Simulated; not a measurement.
# Barriers and T(E) in Si/CoSi2, part 5 of 5

Wanted: barrier heights, local density of states and T(E) for Si/CoSi2. The semiconductor is Si diamond(111), undoped, with its far face capped by hydrogen, and the metal is CoSi2 fluorite(111) turned by 180 degrees (type B), in direct contact. After relaxation the nearest pair at the metal is Si–Si at 2.39 Å, along the normal. The common net has a side of 3.868 Å, which strains the semiconductor by +0.0 % and the metal by +2.1 %, against typed lattice constants near PBE's. The first steps treat the bulk crystals alone.

PBE DFT, plane waves, PAW files (the session's first sound run).

So far. Step 5 (T(E) from the semiconductor into the metal, atomic …): The semiconductor's channels close between -0.25 and +0.40 eV. In the worse lead the potential repeats within 12 meV, which the program lets pass. Step 6 (The contact's transmission, atomic planes in the …): The semiconductor's channels close between -0.30 and +0.40 eV. In the worse lead the potential repeats within 9 meV, which the program lets pass.

### 7. The first cell with another functional, cutoff 500 eV

This step: r2SCAN DFT, plane waves, PAW files; ballistic transmission by layer matching between semi-infinite leads.

System of this step: Si/CoSi2. The cell holds 54 atoms: 44 Si, 9 Co and 1 H. Its edges and angles: a = 3.868 Å, b = 3.868 Å, c = 96.237 Å, α = 90.0°, β = 90.0°, γ = 120.0°. Regions: left electrode, 20 atoms (20 Si); barrier, 6 atoms (6 Si); right electrode, 27 atoms (18 Si and 9 Co). Vacuum lies along c.

r2SCAN opens the gap somewhat, so the first cell is run again with it to see how the barriers share the change.

input.yaml

```yaml
crystal:
  lattice:
    - [3.868, 0.0, 0.0]
    - [-1.934, 3.3497862618, 0.0]
    - [0.0, 0.0, 96.2372199901]
  atoms:
    - { symbol: Si, position: [0.66666667, 0.33333333, 0.1610603465] }
    - { symbol: Si, position: [0.0, 0.0, 0.1692641216] }
    - { symbol: Si, position: [0.0, 0.0, 0.1938754467] }
    - { symbol: Si, position: [0.33333333, 0.66666667, 0.2020792217] }
    - { symbol: Si, position: [0.33333333, 0.66666667, 0.2266905468] }
    - { symbol: Si, position: [0.66666667, 0.33333333, 0.2348943218] }
    - { symbol: Si, position: [0.66666667, 0.33333333, 0.2595056469] }
    - { symbol: Si, position: [0.0, 0.0, 0.267709422] }
    - { symbol: Si, position: [0.0, 0.0, 0.2923207471] }
    - { symbol: Si, position: [0.33333333, 0.66666667, 0.3005245221] }
    - { symbol: Si, position: [0.33333333, 0.66666667, 0.3251358472] }
    - { symbol: Si, position: [0.66666667, 0.33333333, 0.3333396222] }
    - { symbol: Si, position: [0.66666667, 0.33333333, 0.3579509473] }
    - { symbol: Si, position: [0.0, 0.0, 0.3661547224] }
    - { symbol: Si, position: [0.0, 0.0, 0.3907660475] }
    - { symbol: Si, position: [0.33333333, 0.66666667, 0.3989698225] }
    - { symbol: Si, position: [0.33333333, 0.66666667, 0.4235811476] }
    - { symbol: Si, position: [0.66666667, 0.33333333, 0.4317849226] }
    - { symbol: Si, position: [0.66666667, 0.33333333, 0.4563869968] }
    - { symbol: Si, position: [0.0, 0.0, 0.4645853872] }
    - { symbol: Si, position: [0.0, 0.0, 0.4891962349] }
    - { symbol: Si, position: [0.33333333, 0.66666667, 0.4973889592] }
    - { symbol: Si, position: [0.33333333, 0.66666667, 0.5220023873] }
    - { symbol: Si, position: [0.66666667, 0.33333333, 0.5301923009] }
    - { symbol: Si, position: [0.66666667, 0.33333333, 0.5548480286] }
    - { symbol: Si, position: [0.0, 0.0, 0.5630269763] }
    - { symbol: Si, position: [0.0, 0.0, 0.5878466674] }
    - { symbol: Co, position: [0.66666667, 0.33333333, 0.5943625452] }
    - { symbol: Si, position: [0.33333333, 0.66666667, 0.6007810152] }
    - { symbol: Si, position: [0.66666667, 0.33333333, 0.6172504592] }
    - { symbol: Co, position: [0.33333333, 0.66666667, 0.6248748074] }
    - { symbol: Si, position: [0.0, 0.0, 0.6324991556] }
    - { symbol: Si, position: [0.33333333, 0.66666667, 0.6489685996] }
    - { symbol: Co, position: [0.0, 0.0, 0.6565929478] }
    - { symbol: Si, position: [0.66666667, 0.33333333, 0.664217296] }
    - { symbol: Si, position: [0.0, 0.0, 0.68068674] }
    - { symbol: Co, position: [0.66666667, 0.33333333, 0.6883110882] }
    - { symbol: Si, position: [0.33333333, 0.66666667, 0.6959354365] }
    - { symbol: Si, position: [0.66666667, 0.33333333, 0.7124048805] }
    - { symbol: Co, position: [0.33333333, 0.66666667, 0.7200292287] }
    - { symbol: Si, position: [0.0, 0.0, 0.7276535769] }
    - { symbol: Si, position: [0.33333333, 0.66666667, 0.7441230209] }
    - { symbol: Co, position: [0.0, 0.0, 0.7517473691] }
    - { symbol: Si, position: [0.66666667, 0.33333333, 0.7593717173] }
    - { symbol: Si, position: [0.0, 0.0, 0.7758411613] }
    - { symbol: Co, position: [0.66666667, 0.33333333, 0.7834655095] }
    - { symbol: Si, position: [0.33333333, 0.66666667, 0.7910898578] }
    - { symbol: Si, position: [0.66666667, 0.33333333, 0.8075593018] }
    - { symbol: Co, position: [0.33333333, 0.66666667, 0.81518365] }
    - { symbol: Si, position: [0.0, 0.0, 0.8228079982] }
    - { symbol: Si, position: [0.33333333, 0.66666667, 0.8392774422] }
    - { symbol: Co, position: [0.0, 0.0, 0.8469017904] }
    - { symbol: Si, position: [0.66666667, 0.33333333, 0.8545261386] }
    - { symbol: H, position: [0.66666667, 0.33333333, 0.1454738614] }
kpoints:
  mp_grid: { grid: [8, 8, 1] }
scf:
  occupations: { method: fermi_dirac, width: 0.1 }
  max_iter: 150
hamiltonian:
  xc: r2scan
efield:
  axis: 3
  dipole_correction: true
output:
  transmission:
    kmesh: [12, 12]
    e_range: [-2.5, 2.5]
    de: 0.05
    leads: [[8, 10], [39, 42]]
  dos: { projected: true, e_range: [-6, 5], de: 0.05 }
  write_potential: true
  write_density: true
  volumetric_format: npy
```

Launch:

```console
$ dft run input.yaml --threads 8 --pin off --max-ram 24576MiB --backend cpu --events-out ev --progress --plain --runs-dir out
```

Numbers of over 12 decimals in the logs are rounded to 6 here.

Output:

```text
[...]
Crystal: 54 atoms, lattice volume = 1246.943 Å³
Basis set: ecut = 500 eV, 31425 PW (Γ), exchange–correlation on 120×120×2880 points (64 copies of the dense FFT grid, shifted against one another)
Bands: 219, of which v1, the nominal top of the filled ones, is band 165 counted from 1 (164 counted from 0)
Symmetry: 6 space group operations
[...]
k-points: 10 of 64 (time reversal used)
[...]
SCF iter   1: F=—  HF=-74326.232766 eV  |F-HF|=—  |Δ(HF+E_count)|=         —  Δρ=1.19e-2  dr2=1.28e1  dr2_τ=6.86e-1  ethr=1.77e-3  p=-0.068 e·Å  D=-9.92e-3 V/Å  ΔV_dip=0.96 eV  dr2_dipole=2.27e0  V_vac-E_F(+/−)=4.80/3.85 eV  ⟨swp⟩=9.2  Hψ=11980  notcnv=0  defer=124
[...]
SCF iter  20: F=-74326.918319 eV  HF=-74326.918319 eV  |F-HF|=1.18e-8  |Δ(HF+E_count)|=   6.58e-9  Δρ=7.63e-7  dr2=4.76e-8  dr2_τ=6.27e-10  ethr=3.03e-11  p=-0.048 e·Å  D=-6.94e-3 V/Å  ΔV_dip=0.67 eV  dr2_dipole=6.97e-10  V_vac-E_F(+/−)=5.12/4.45 eV  ⟨swp⟩=20.3  Hψ=10173  notcnv=0
SCF 1 converged in 20 iterations: F = -74326.918319 eV  dr2 = 4.76e-8
[...]
transmission: 112 of 1064 steps passed
transmission: 224 of 1064 steps passed
[...]
transmission: 1064 of 1064 steps passed
[...]
SCF converged after 20 iterations
Free energy (F): -74326.918319 eV
[...]
Internal energy: -74326.561980 eV  (E = F + TS)
E sigma→0 (E₀):  -74326.740150 eV
Entropy (-TS):   -0.356339 eV (-6.599 meV/atom)
Fermi energy:    4.817990 eV
Dipole field:    D = -0.006924 V/Å  (p = -0.047713 e·Å, saw-weighted, corrected)
Work function:   Φ+ = 5.1147 eV   Φ− = 4.4483 eV
[...]
--- Band table (eV; the first three rows and the last of 10) ---
  k-point 0: bands = [... 161 lower, 6.1660, 6.3019, 6.3467, 6.3986, 6.4621, 6.5299, 6.5461, 6.5461, ... 50 higher]
  k-point 1: bands = [... 161 lower, 5.7607, 5.8916, 5.9742, 6.2737, 6.3926, 6.4262, 6.5364, 6.6748, ... 50 higher]
  k-point 2: bands = [... 161 lower, 4.7114, 4.7344, 5.0348, 5.3552, 5.3659, 5.6687, 5.8354, 5.8862, ... 50 higher]
  k-point 9: bands = [... 161 lower, 3.9303, 4.0688, 4.2037, 4.3035, 4.3078, 4.3446, 4.3506, 4.9095, ... 50 higher]
--- Transmission ---
  basis      : 139 plane waves across, 56 finite elements along
  points     : 19, standing for a mesh of 12 x 12
[...]
channels       : 0.000000e0 a spin
[...]
slowest decay  : 0.0835 /Å at (0.0000, 0.0000)
[...]
channels       : 1.270833e0 a spin
[...]
slowest decay  : 0.0934 /Å at (0.4167, 0.0833)
  junction   : crystal 0 to crystal 1, 36.03 to 67.77 Å
    transmission   : 0.000000e0 a spin
[...]
```

Run time: 6.3 min. Hardware: 8 threads of Arm Neoverse V2, shared host; peak memory 14 GiB; 47 min of CPU time.

Numbers from this step:

* free energy: -74326.9183 eV
* Fermi energy: 4.818 eV
* potential step in the lower lead: 8.5 meV
* potential step in the upper lead: 8.7 meV
* work function, upper face: 5.115 eV
* work function, lower face: 4.448 eV
* dipole moment: -0.04771 e·Å
* dipole field: -0.006924 V/Å

One spin. Table of transmission, zone mean by energy, zero at the Fermi level:

| energy (eV) | transmission, zone mean |
| --- | --- |
| -2.50 | 0.708 |
| -2.35 | 0.680 |
| -2.25 | 0.678 |
| -2.10 | 0.609 |
| -1.95 | 0.701 |
| -1.80 | 0.762 |
| -1.70 | 0.625 |
| -1.55 | 0.765 |
| -1.40 | 0.332 |
| -1.30 | 0.220 |
| -1.15 | 0.202 |
| -1.05 | 0.231 |
| -1.00 | 0.167 |
| -0.90 | 0.149 |
| -0.75 | 0.137 |
| -0.60 | 0.0556 |
| -0.45 | 0.0383 |
| -0.35 | 0.00619 |
| -0.20 | 0 |
| -0.05 | 0 |
| 0.00 | 0 |
| 0.05 | 0 |
| 0.20 | 0 |
| 0.35 | 0 |
| 0.45 | 0 |
| 0.60 | 0 |
| 0.75 | 0.0405 |
| 0.90 | 0 |
| 1.00 | 0.0128 |
| 1.15 | 0.0916 |
| 1.30 | 0.119 |
| 1.40 | 0.0945 |
| 1.55 | 0.0193 |
| 1.70 | 0.157 |
| 1.80 | 0.234 |
| 1.95 | 0.284 |
| 2.10 | 0.379 |
| 2.25 | 0.506 |
| 2.35 | 0.619 |
| 2.50 | 0.799 |

One spin. The open channels, zone mean by energy, zero at the Fermi level:

| energy (eV) | lower lead | upper lead |
| --- | --- | --- |
| -2.400 | 1.63 | 1.19 |
| -2.200 | 1.59 | 1.48 |
| -2.000 | 1.51 | 1.53 |
| -1.800 | 1.30 | 1.83 |
| -1.600 | 1.05 | 1.98 |
| -1.400 | 0.854 | 1.19 |
| -1.200 | 0.604 | 1.59 |
| -1.000 | 0.396 | 1.47 |
| -0.800 | 0.312 | 1.88 |
| -0.600 | 0.146 | 1.88 |
| -0.400 | 0.0208 | 1.83 |
| -0.200 | 0 | 1.52 |
| 0.000 | 0 | 1.27 |
| 0.200 | 0 | 1.23 |
| 0.400 | 0 | 0.979 |
| 0.600 | 0.0417 | 0.979 |
| 0.800 | 0.292 | 0.854 |
| 1.000 | 0.458 | 0.611 |
| 1.200 | 0.667 | 0.597 |
| 1.400 | 0.833 | 0.472 |
| 1.600 | 1.15 | 0.431 |
| 1.800 | 1.40 | 0.757 |
| 2.000 | 1.90 | 0.882 |
| 2.200 | 2.11 | 1.09 |
| 2.400 | 2.28 | 1.47 |

Projected DOS an atom over height of the atomic layer and energy from the Fermi level. Layers: H Si Si Si Si Si Si Si Si Si Si Si Si Si Si Si Si Si Si Si Si Si Si Si Si Si Si Si Co Si Si Co Si Si Co Si Si Co Si Si Co Si Si Co Si Si Co Si Si Co Si Si Co Si; projections on atoms miss part of the total, and the computed bands can run out at the top of the range; a column is the mean of 4 neighbouring layers, the last of those left over.

Values in states/eV, 22 rows by 14 columns, each cell a mean:
```
0.18 0.19 0.20 0.19 0.19 0.18 0.21 0.19 0.19 0.17 0.19 0.19 0.25 0.25
0.31 0.33 0.34 0.34 0.35 0.36 0.37 0.37 0.40 0.40 0.36 0.39 0.44 0.41
0.53 0.61 0.61 0.61 0.62 0.63 0.56 0.45 0.47 0.48 0.50 0.48 0.41 0.36
0.52 0.58 0.58 0.59 0.57 0.56 0.54 0.27 0.25 0.22 0.22 0.24 0.26 0.24
0.45 0.51 0.52 0.50 0.52 0.52 0.52 0.37 0.41 0.42 0.39 0.41 0.42 0.33
0.48 0.65 0.62 0.63 0.64 0.65 0.55 0.50 0.50 0.52 0.55 0.52 0.45 0.38
0.27 0.45 0.44 0.44 0.42 0.41 0.30 0.21 0.23 0.22 0.24 0.21 0.22 0.43
0.11 0.22 0.22 0.21 0.21 0.18 0.15 0.11 0.11 0.10 0.10 0.09 0.14 0.50
0.03 0.08 0.10 0.09 0.08 0.06 0.12 0.18 0.16 0.14 0.16 0.14 0.14 0.28
0.00 0.00 0.00 0.00 0.01 0.02 0.19 0.35 0.23 0.24 0.28 0.25 0.26 0.51
0.00 0.01 0.01 0.01 0.02 0.02 0.10 0.47 0.41 0.44 0.52 0.43 0.44 0.94
0.07 0.11 0.13 0.13 0.13 0.13 0.19 0.94 0.75 0.73 1.06 0.73 0.66 1.15
0.18 0.28 0.28 0.27 0.29 0.32 0.37 1.58 0.81 0.84 1.46 0.82 0.87 2.32
0.40 0.59 0.56 0.58 0.58 0.57 0.44 2.28 1.28 1.26 2.31 1.26 1.27 1.92
0.51 0.63 0.62 0.63 0.63 0.62 0.55 1.13 0.62 0.61 1.00 0.62 0.62 1.33
0.57 0.62 0.65 0.66 0.66 0.67 0.59 0.67 0.49 0.50 0.71 0.51 0.49 0.88
0.54 0.69 0.69 0.68 0.67 0.67 0.63 0.63 0.51 0.51 0.62 0.49 0.50 0.59
0.45 0.59 0.56 0.57 0.57 0.57 0.56 0.69 0.84 0.84 0.99 0.83 0.86 0.69
0.46 0.47 0.52 0.52 0.52 0.51 0.51 0.80 0.68 0.69 0.72 0.69 0.64 0.37
0.38 0.29 0.26 0.26 0.24 0.21 0.30 0.47 0.41 0.39 0.38 0.42 0.39 0.24
0.09 0.13 0.13 0.13 0.13 0.14 0.21 0.33 0.30 0.31 0.28 0.29 0.31 0.18
0.11 0.17 0.15 0.16 0.16 0.16 0.21 0.26 0.27 0.27 0.24 0.26 0.28 0.16
```
Columns: height of the atomic layer (Å) from 16.1 to 81.9 (not evenly spaced); rows upwards: energy from the Fermi level (eV) from -6 to 5.

The semiconductor's channels close between -0.35 and +0.50 eV. In the worse lead the potential repeats within 8.7 meV, which the program lets pass.

### 8. The same cell, other settings

This step: PBE DFT, plane waves, PAW files; ballistic transmission by layer matching between semi-infinite leads; changed: output.transmission.leads = [[0, 27], [1, 53]].

The setting was drawn as a possible misstep, on purpose. Where the input is shown as a difference, that is against the step before, not the twin.

input.yaml: that of step 7 with these lines changed.

```diff
@@ -66,3 +66,3 @@
 hamiltonian:
-  xc: r2scan
+  xc: pbe
 efield:
@@ -75,3 +75,3 @@
     de: 0.05
-    leads: [[8, 10], [39, 42]]
+    leads: [[0, 27], [1, 53]]
   dos: { projected: true, e_range: [-6, 5], de: 0.05 }
```

Output:

```text
Error: inconsistent input (output.transmission.leads, crystal): the sites of the lead [0, 27] differ in their species, or no multiple of their step up to half the cell repeats the moments and Hubbard potentials there.
List the leads and leave barriers out. Name each by two sites of one ion a step apart, counted from 0. A search, which can't tell a lead from a barrier or a film with its gap, finds:
  [12, 14]  Si2, period 3.1580 Å from a height of 32.87 Å
  [39, 42]  Si2Co1, period 3.0525 Å from a height of 67.77 Å
```

Run time: 0.06 s. Hardware: 8 threads; peak memory 0.093 GiB.

The input was rejected at the start.

The program's message: “Error: inconsistent input (output.transmission.leads, crystal): the sites of the lead [0, 27] differ in their species, or no multiple of their step up to half the cell repeats the moments and Hubbard …”

The change that led to it: output.transmission.leads = [[0, 27], [1, 53]].

### 9. Summary of results

```yaml
valence_edge_of_the_semiconductor_lead_against_the_fermi_level_6_planes: -0.25 eV
conduction_edge_of_the_semiconductor_lead_against_the_fermi_level_6_planes: +0.40 eV
valence_edge_of_the_semiconductor_lead_against_the_fermi_level_10_planes: -0.30 eV
conduction_edge_of_the_semiconductor_lead_against_the_fermi_level_10_planes: +0.40 eV
valence_edge_of_the_semiconductor_lead_against_the_fermi_level_r2scan: -0.35 eV
conduction_edge_of_the_semiconductor_lead_against_the_fermi_level_r2scan: +0.50 eV
```

What this shows: The metal's Fermi level lies in the gap of the semiconductor, 0.40 eV under the first conduction channel and 0.25 eV over the last valence one, as read in the lead, away from the contact; bands can bend on the way there. The edges are read from the typed mesh and energy grid, to 0.05 eV at best. Adding 4 atomic planes to the layer under the metal moves the conduction edge by +0.00 eV, about one grid step or less. r2SCAN moves the edges to -0.35 and +0.50 eV, 0.85 eV apart on the grid against 0.65 eV. The semiconductor is undoped and only a few nanometres thick, with its far face capped by hydrogen. A semilocal functional narrows gaps, and the two barriers add up to the gap, so their sum is too small. No spin-orbit coupling, phonons, disorder or image charges enter; the interfaces are ordered, one cell wide and lattice-matched by strain. Semilocal gaps are too small, which can bring a band edge of the barrier nearer to the Fermi level than it is.

[Logs are printed without paths, hosts, clocks, repeated set-up lines and the standing remarks that a program may print on its own settings, such as how far it seeks lower states.]

[Hosts, paths, dates, database ids (printed as entryN), source tags and the programs' standing remarks are cut or masked in the printed files.]
